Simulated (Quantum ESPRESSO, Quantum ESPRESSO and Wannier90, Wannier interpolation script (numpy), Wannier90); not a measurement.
**honeycomb Sb sheet capped with H on both sides: intrinsic spin Hall effect**

How well does honeycomb Sb sheet capped with H on both sides turn a charge current into a spin current?

Main program and level: Quantum ESPRESSO and Wannier90; PBE, plane waves, spinors with spin–orbit coupling; Wannier interpolation.

**1. Starting point**

The cell holds 4 atoms: 2 Sb and 2 H. Cell: a = 5.097 Å, b = 5.097 Å, c = 16.550 Å, α = 90.0°, β = 90.0°, γ = 120.0°. own sheet built from covalent radii, 13 A of vacuum; start for a relaxation. Vacuum lies along c.

 

**2. Coarse relaxation**

The built sheet is only a guess, so atoms and in-plane cell are relaxed first, cheaply: no spin–orbit coupling and a coarse mesh. The height of the cell is held.

Contents of relax.in:

```
&control
  calculation = 'vc-relax', prefix = 'w', outdir = './tmp', pseudo_dir = './pseudo', forc_conv_thr = 2e-03, etot_conv_thr = 1e-5, nstep = 45
/
&system
  ibrav = 0, nat = 4, ntyp = 2
  ecutwfc = 72
  occupations = 'smearing', smearing = 'fd', degauss = 0.003675
/
&electrons
  conv_thr = 1e-09, mixing_beta = 0.4, electron_maxstep = 100
/
&ions
/
&cell
  cell_dofree = '2Dxy', press_conv_thr = 2.0
/
CELL_PARAMETERS angstrom
 5.0965720000 0.0000000000 0.0000000000
 -2.5482860000 4.4137610000 0.0000000000
 0.0000000000 0.0000000000 16.5500000000
ATOMIC_SPECIES
 Sb 1.0 Sb.upf
 H 1.0 H.upf
ATOMIC_POSITIONS crystal
 Sb 0.3333333300 0.6666666700 0.5045317200
 Sb 0.6666666700 0.3333333300 0.4954682800
 H 0.3333333300 0.6666666700 0.6072507600
 H 0.6666666700 0.3333333300 0.3927492400
K_POINTS automatic
 4 4 1 0 0 0
```

Command:

```console
$ OMP_NUM_THREADS=1 mpirun -n 4 pw.x -nk 4 -in relax.in > relax.out
```

The log of the run:

```text
[excerpt: banner, timings and solver notes left out]
Program PWSCF v.7.5 starts
     bravais-lattice index     =            0
     lattice parameter (alat)  =       9.6311  a.u.
     unit-cell volume          =    2512.3583 (a.u.)^3
     number of atoms/cell      =            4
     number of atomic types    =            2
     number of electrons       =        32.00
     number of Kohn-Sham states=           20
[...]
Called by electrons:
     Called by c_bands:
     Called by *egterg:
     Called by h_psi:
                                        0.00s GPU  (     552 calls)
     General routines
     Parallel routines
=------------------------------------------------------------------------------=
   JOB DONE.
=------------------------------------------------------------------------------=
=------------------------------------------------------------------------------=
   JOB DONE.
=------------------------------------------------------------------------------=
[key lines of the parts left out:]
!    total energy              =    -366.07726222 Ry
the Fermi energy is    -1.3281 ev
convergence has been achieved in  12 iterations
```

The job ended after 2.4 min (4 MPI ranks of Arm Neoverse V2, shared host; 9.7 min of CPU time).

Over 14 geometries the lattice constant goes from 5.097 to 5.199 Å and the thickness between the outer atoms from 3.55 to 3.36 Å; the total force ends at 0.0015 eV/Å.

**3. Relaxation**

A finer mesh and a tighter force limit finish the relaxation; a new start also renews the basis for the changed cell.

Contents of relax.in:

```
&control
  calculation = 'vc-relax', prefix = 'w', outdir = './tmp', pseudo_dir = './pseudo', forc_conv_thr = 4e-04, etot_conv_thr = 1e-5, nstep = 45
/
&system
  ibrav = 0, nat = 4, ntyp = 2
  ecutwfc = 72
  occupations = 'smearing', smearing = 'fd', degauss = 0.003675
/
&electrons
  conv_thr = 1e-09, mixing_beta = 0.4, electron_maxstep = 100
/
&ions
/
&cell
  cell_dofree = '2Dxy', press_conv_thr = 0.5
/
CELL_PARAMETERS angstrom
 5.1991413196 0.0000000000 0.0000000000
 -2.5995706598 4.5025884606 0.0000000000
 0.0000000000 0.0000000000 16.5500000000
ATOMIC_SPECIES
 Sb 1.0 Sb.upf
 H 1.0 H.upf
ATOMIC_POSITIONS crystal
 Sb 0.3333333333 0.6666666667 0.4972726558
 Sb 0.6666666667 0.3333333333 0.5027273442
 H 0.3333333333 0.6666666667 0.6015476268
 H 0.6666666667 0.3333333333 0.3984523732
K_POINTS automatic
 5 5 1 0 0 0
```

The log of the run:

```text
[excerpt: banner, timings and solver notes left out]
[banner, memory and clock lines left out]
     bravais-lattice index     =            0
     lattice parameter (alat)  =       9.8250  a.u.
     unit-cell volume          =    2614.4990 (a.u.)^3
     number of atoms/cell      =            4
     number of atomic types    =            2
     number of electrons       =        32.00
     number of Kohn-Sham states=           20
[...]
total   stress  (Ry/bohr**3)                   (kbar)     P=       -0.56
   0.00000202   0.00000000  -0.00000000            0.30        0.00       -0.00
   0.00000000   0.00000202  -0.00000000            0.00        0.30       -0.00
   0.00000000   0.00000000  -0.00001539            0.00        0.00       -2.26
     XML data file, charge density, pseudopotentials, collected wavefunctions
                                        0.00s GPU  (     620 calls)
                                        0.00s GPU  (     620 calls)
[key lines of the parts left out:]
!    total energy              =    -366.08062665 Ry
the Fermi energy is    -1.3782 ev
convergence has been achieved in  12 iterations
```

Wall time 2.4 min (4 MPI ranks); 9.6 min of CPU time.

Over 8 geometries the lattice constant goes from 5.199 to 5.221 Å and the thickness between the outer atoms from 3.36 to 3.37 Å; the total force ends at 0.0067 eV/Å.

**4. SCF on spinors**

A spin Hall current needs spin–orbit coupling here, so the states are spinors from the start. The run fixes the density and the energy scale for the windows of the Wannier step.

Contents of scf.in:

```
&control
  calculation = 'scf', prefix = 'w', outdir = './tmp', pseudo_dir = './pseudo'
/
&system
  ibrav = 0, nat = 4, ntyp = 2
  ecutwfc = 68
  occupations = 'smearing', smearing = 'fd', degauss = 0.003675
  nbnd = 43
  noncolin = .true., lspinorb = .true.
/
&electrons
  conv_thr = 1e-09, mixing_beta = 0.4, mixing_mode = 'plain', electron_maxstep = 100
/
CELL_PARAMETERS angstrom
 5.22112633 0.00000000 0.00000000
 -2.61056316 4.52162803 0.00000000
 0.00000000 0.00000000 16.55000000
ATOMIC_SPECIES
 Sb 1.0 Sb.upf
 H 1.0 H.upf
ATOMIC_POSITIONS crystal
 Sb 0.33333333 0.66666667 0.49749575
 Sb 0.66666667 0.33333333 0.50250425
 H 0.33333333 0.66666667 0.60176483
 H 0.66666667 0.33333333 0.39823517
K_POINTS automatic
 5 5 1 0 0 0
```

Command:

```console
$ OMP_NUM_THREADS=1 mpirun -n 4 pw.x -nk 4 -in scf.in > scf.out
```

The log of the run:

```text
[excerpt: banner, timings and solver notes left out]
[banner, memory and clock lines left out]
     bravais-lattice index     =            0
     lattice parameter (alat)  =       9.8665  a.u.
     unit-cell volume          =    2636.6570 (a.u.)^3
     number of atoms/cell      =            4
     number of atomic types    =            2
     number of electrons       =        32.00
     number of Kohn-Sham states=           43
     kinetic-energy cutoff     =      68.0000  Ry
     charge density cutoff     =     272.0000  Ry
     scf convergence threshold =      1.0E-09
     mixing beta               =       0.4000
     number of iterations used =            8  plain     mixing
     Exchange-correlation= PBE
                           (   1   4   3   4   0   0   0)
     Non magnetic calculation with spin-orbit
     celldm(1)=   9.866499  celldm(2)=   0.000000  celldm(3)=   0.000000
     celldm(4)=   0.000000  celldm(5)=   0.000000  celldm(6)=   0.000000
     crystal axes: (cart. coord. in units of alat)
               a(1) = (   1.000000   0.000000   0.000000 )
               a(2) = (  -0.500000   0.866025   0.000000 )
               a(3) = (   0.000000   0.000000   3.169814 )
     reciprocal axes: (cart. coord. in units 2 pi/alat)
               b(1) = (  1.000000  0.577350 -0.000000 )
               b(2) = (  0.000000  1.154701  0.000000 )
               b(3) = (  0.000000 -0.000000  0.315476 )
     PseudoPot. # 1 for Sb read from file:
     ./pseudo/Sb.upf
     Pseudo is Norm-conserving + core correction, Zval = 15.0
     Generated using ONCVPSP code by D. R. Hamann
     PseudoPot. # 2 for H  read from file:
     ./pseudo/H.upf
     Pseudo is Norm-conserving, Zval =  1.0
     Generated using ONCVPSP code by D. R. Hamann
     atomic species   valence    mass     pseudopotential
     Sb               15.00     1.00000     Sb( 1.00)
     H                 1.00     1.00000     H ( 1.00)
     12 Sym. Ops., with inversion, found
   Cartesian axes
     site n.     atom                  positions (alat units)
         1        Sb     tau(   1) = (  -0.0000000   0.5773503   1.5769691  )
         2        Sb     tau(   2) = (   0.5000000   0.2886751   1.5928451  )
         3        H      tau(   3) = (  -0.0000000   0.5773503   1.9074827  )
         4        H      tau(   4) = (   0.5000000   0.2886751   1.2623315  )
     number of k points=     5  Fermi-Dirac smearing, width (Ry)=  0.0037
                       cart. coord. in units 2pi/alat
[... cut ...]
   -31.5149 -31.5149 -31.4790 -31.4790 -31.4700 -31.4700 -31.4677 -31.4677
   -30.2951 -30.2951 -30.2563 -30.2563 -30.2405 -30.2405 -30.2250 -30.2250
   -30.2173 -30.2173 -30.2170 -30.2170 -12.9472 -12.9472  -9.2140  -9.2140
    -5.8200  -5.8200  -4.7657  -4.7657  -4.3399  -4.3399  -4.1109  -4.1109
    -0.8011  -0.8011  -0.4440  -0.4440   0.6845   0.6845   1.9710   1.9710
     2.4903   2.4903   2.8073
          k = 0.0000 0.2309 0.0000 ( 24913 PWs)   bands (ev):
   -31.5128 -31.5128 -31.4828 -31.4828 -31.4704 -31.4704 -31.4672 -31.4672
   -30.2956 -30.2956 -30.2606 -30.2606 -30.2358 -30.2358 -30.2325 -30.2325
   -30.2201 -30.2201 -30.2049 -30.2049 -12.7340 -12.7340  -9.7241  -9.7241
    -5.9760  -5.9760  -4.8557  -4.8557  -4.5167  -4.5167  -3.6415  -3.6415
    -0.5609  -0.5609   0.1582   0.1582   0.7753   0.7753   2.1511   2.1511
     2.6021   2.6021   2.7446
          k = 0.0000 0.4619 0.0000 ( 24994 PWs)   bands (ev):
   -31.5074 -31.5074 -31.4909 -31.4909 -31.4718 -31.4718 -31.4660 -31.4660
   -30.2935 -30.2935 -30.2717 -30.2717 -30.2376 -30.2376 -30.2323 -30.2323
   -30.2112 -30.2112 -30.2012 -30.2012 -12.1898 -12.1898 -10.6893 -10.6893
    -5.8553  -5.8553  -5.1949  -5.1949  -4.8666  -4.8666  -3.2316  -3.2316
     0.4212   0.4212   1.0921   1.0921   1.6368   1.6368   1.9515   1.9515
     2.8107   2.8107   3.5382
          k = 0.2000 0.3464 0.0000 ( 24957 PWs)   bands (ev):
   -31.5087 -31.5087 -31.4886 -31.4886 -31.4723 -31.4723 -31.4656 -31.4656
   -30.2940 -30.2940 -30.2694 -30.2694 -30.2379 -30.2379 -30.2304 -30.2304
   -30.2151 -30.2151 -30.2005 -30.2005 -12.3352 -12.3352 -10.4607 -10.4607
    -5.8879  -5.8879  -5.2483  -5.2483  -4.9021  -4.9021  -2.7311  -2.7311
    -0.5202  -0.5202   0.9509   0.9509   1.5880   1.5880   2.1495   2.1495
     2.5403   2.5403   3.2569
          k = 0.2000 0.5774 0.0000 ( 25019 PWs)   bands (ev):
   -31.5043 -31.5043 -31.4942 -31.4942 -31.4738 -31.4738 -31.4646 -31.4646
   -30.2901 -30.2901 -30.2783 -30.2783 -30.2387 -30.2387 -30.2297 -30.2297
   -30.2097 -30.2097 -30.2003 -30.2003 -11.8303 -11.8303 -11.1488 -11.1488
    -5.7065  -5.7065  -5.4823  -5.4823  -5.2172  -5.2172  -2.1708  -2.1708
    -0.2029  -0.2029   1.3595   1.3595   1.6024   1.6024   2.3268   2.3268
     2.9886   2.9886   3.2463
     the Fermi energy is    -1.4429 ev
!    total energy              =    -365.95396443 Ry
     estimated scf accuracy    <          1.4E-10 Ry
     smearing contrib. (-TS)   =      -0.00000002 Ry
     internal energy E=F+TS    =    -365.95396441 Ry
     The total energy is F=E-TS. E is the sum of the following terms:
     one-electron contribution =    -774.01587042 Ry
     hartree contribution      =     389.91036815 Ry
     xc contribution           =     -92.14875697 Ry
     ewald contribution        =     110.30029483 Ry
     convergence has been achieved in   9 iterations
     XML data file, charge density, pseudopotentials, collected wavefunctions
                                        0.00s GPU  (     112 calls)
                                        0.00s GPU  (     112 calls)
```

The job ended after 85 s (4 MPI ranks; 5.7 min of CPU time).

This step gave:

```
Fermi energy : -1.443 eV
```

The run, held to time reversal, converged; its Fermi energy lies at -1.44 eV on this program's zero.

**5. States along a path**

A path that lies mostly off the mesh serves as the test of the interpolation.

Contents of bands.in:

```
&control
  calculation = 'bands', prefix = 'w', outdir = './tmp', pseudo_dir = './pseudo', verbosity = 'low'
/
&system
  ibrav = 0, nat = 4, ntyp = 2
  ecutwfc = 68
  occupations = 'smearing', smearing = 'fd', degauss = 0.003675
  nbnd = 43
  noncolin = .true., lspinorb = .true.
/
&electrons
  conv_thr = 1e-09, mixing_beta = 0.4, mixing_mode = 'plain', electron_maxstep = 100, diago_full_acc = .true.
/
CELL_PARAMETERS angstrom
 5.22112633 0.00000000 0.00000000
 -2.61056316 4.52162803 0.00000000
 0.00000000 0.00000000 16.55000000
ATOMIC_SPECIES
 Sb 1.0 Sb.upf
 H 1.0 H.upf
ATOMIC_POSITIONS crystal
 Sb 0.33333333 0.66666667 0.49749575
 Sb 0.66666667 0.33333333 0.50250425
 H 0.33333333 0.66666667 0.60176483
 H 0.66666667 0.33333333 0.39823517
K_POINTS crystal_b
4
 0.00000000 0.00000000 0.00000000 10
 0.50000000 -0.00000000 0.00000000 10
 0.33333333 0.33333333 0.00000000 10
 0.00000000 0.00000000 0.00000000 10
```

Command:

```console
$ OMP_NUM_THREADS=1 mpirun -n 4 pw.x -nk 4 -in bands.in > bands.out
```

The log of the run:

```text
[excerpt: banner, timings and solver notes left out]
[banner, memory and clock lines left out]
     bravais-lattice index     =            0
     lattice parameter (alat)  =       9.8665  a.u.
     unit-cell volume          =    2636.6570 (a.u.)^3
     number of atoms/cell      =            4
     number of atomic types    =            2
     number of electrons       =        32.00
     number of Kohn-Sham states=           43
     kinetic-energy cutoff     =      68.0000  Ry
     charge density cutoff     =     272.0000  Ry
     Exchange-correlation= PBE
[...]
2.5106   2.5106   2.7874
          k = 0.0000 0.0000 0.0000 ( 24893 PWs)   bands (ev):
   -31.5149 -31.5149 -31.4791 -31.4791 -31.4701 -31.4701 -31.4677 -31.4677
   -30.2951 -30.2951 -30.2563 -30.2563 -30.2406 -30.2406 -30.2250 -30.2250
   -30.2174 -30.2174 -30.2170 -30.2170 -12.9473 -12.9473  -9.2141  -9.2141
    -5.8200  -5.8200  -4.7657  -4.7657  -4.3399  -4.3399  -4.1110  -4.1110
    -0.8011  -0.8011  -0.4440  -0.4440   0.6845   0.6845   1.9710   1.9710
     2.4903   2.4903   2.8073
     XML data file, pseudopotentials, collected wavefunctions
                                        0.00s GPU  (     486 calls)
                                        0.00s GPU  (     486 calls)
```

Wall time 5.7 min (4 MPI ranks).

**6. Non-self-consistent run**

This interface needs every point of a uniform mesh, without symmetry, and many empty states for the outer window.

Contents of nscf.in:

```
&control
  calculation = 'nscf', prefix = 'w', outdir = './tmp', pseudo_dir = './pseudo', verbosity = 'low'
/
&system
  ibrav = 0, nat = 4, ntyp = 2
  ecutwfc = 68
  occupations = 'smearing', smearing = 'fd', degauss = 0.003675
  nbnd = 88
  noncolin = .true., lspinorb = .true.
  nosym = .true., noinv = .true.
/
&electrons
  conv_thr = 1e-09, mixing_beta = 0.4, mixing_mode = 'plain', electron_maxstep = 100, diago_full_acc = .true.
/
CELL_PARAMETERS angstrom
 5.22112633 0.00000000 0.00000000
 -2.61056316 4.52162803 0.00000000
 0.00000000 0.00000000 16.55000000
ATOMIC_SPECIES
 Sb 1.0 Sb.upf
 H 1.0 H.upf
ATOMIC_POSITIONS crystal
 Sb 0.33333333 0.66666667 0.49749575
 Sb 0.66666667 0.33333333 0.50250425
 H 0.33333333 0.66666667 0.60176483
 H 0.66666667 0.33333333 0.39823517
K_POINTS crystal
9
 0.0000000000 0.0000000000 0.0000000000 0.11111111
 0.0000000000 0.3333333333 0.0000000000 0.11111111
 0.0000000000 0.6666666667 0.0000000000 0.11111111
 ... (the rest of the uniform mesh)
```

Command:

```console
$ OMP_NUM_THREADS=1 mpirun -n 4 pw.x -nk 4 -in nscf.in > nscf.out
```

The log of the run:

```text
[excerpt: banner, timings and solver notes left out]
[banner, memory and clock lines left out]
     bravais-lattice index     =            0
     lattice parameter (alat)  =       9.8665  a.u.
     unit-cell volume          =    2636.6570 (a.u.)^3
     number of atoms/cell      =            4
     number of atomic types    =            2
     number of electrons       =        32.00
     number of Kohn-Sham states=           88
     kinetic-energy cutoff     =      68.0000  Ry
     charge density cutoff     =     272.0000  Ry
[...]
4.3423   4.3423   4.7411   4.7411   4.7439   4.7439   5.2418   5.2418
     5.3153   5.3153   5.9289   5.9289   5.9395   5.9395   6.3678   6.3678
     6.3771   6.3771   7.3720   7.3720   7.3837   7.3837   7.3962   7.3962
     7.6038   7.6038   8.4662   8.4662   8.4907   8.4907   8.6065   8.6065
     8.7709   8.7709   8.8467   8.8467  10.2551  10.2551  10.2725  10.2725
     the Fermi energy is    -1.1222 ev
     (compare with:    -1.4429 eV, computed in scf)
     XML data file, pseudopotentials, collected wavefunctions
                                        0.00s GPU  (     275 calls)
                                        0.00s GPU  (     275 calls)
```

The job ended after 7.8 min (4 MPI ranks).

**7. The interface to Wannier90**

Overlaps between neighbouring points give spreads and the position operator; the spin matrices serve the spin current.

Contents of pw2wan.in:

```
&inputpp
  outdir = './tmp', prefix = 'w', seedname = 'w'
  write_mmn = .true., write_amn = .true., write_spn = .true., spn_formatted = .true.
/
```

Command:

```console
$ OMP_NUM_THREADS=1 mpirun -n 4 pw2wannier90.x -in pw2wan.in > pw2wannier90.out
```

The log of the run:

```text
[excerpt: banner, timings and solver notes left out]
[banner, memory and clock lines left out]
     Reading nscf_save data
     ./tmp/w.save/
     IMPORTANT: XC functional enforced from input :
     Exchange-correlation= PBE
                           (   1   4   3   4   0   0   0)
     Any further DFT definition will be discarded
     Please, verify this is what you really want
     Reading collected, re-writing distributed wavefunctions
      Spin CASE ( non-collinear )
  Wannier mode is: standalone
  -----------------
  *** Reading nnkp
  -----------------
[...]
-0.000005    0.577353    1.576983  1  1  1    1.000000
[... cut ...]
  *** Compute  A projections
  Number of local k points =        9
  AMN calculated
  ---------------
  *** Compute  M
  ---------------
  Number of local k points =        9
  MMN calculated
  ------------------
  *** Compute  Spin
  ------------------
  Number of local k points =        9
  SPIN calculated
  *** Orbital terms are not computed
  *** SHC terms are not computed
  ----------------
  *** Write bands
  ----------------
  *** Plot info is not printed
  *** Parity info is not printed
  ------------
  *** Stop pp
  ------------
     Internal routines:
     Internal routines:
```

Elapsed: 31 s, on 4 MPI ranks; 2.1 min of CPU time.

(Part 1 of 3 ends here.)

[Logs and program files are shortened in this print: banners, set-up blocks, solver, clock and traceback lines can be left out without a mark of their own.]

[Logs are printed without paths, hosts, clocks, repeated set-up lines and the standing remarks that a program may print on its own settings, such as how far it seeks lower states.]

[Hosts, paths, dates, database ids (printed as entryN), source tags and the programs' standing remarks are cut or masked in the printed files.]

[Where a cell is said to come from a database of computed structures, the database is the Materials Project.]

[Lattice constants of own cells that a recipe calls measured were typed without a cited source.]
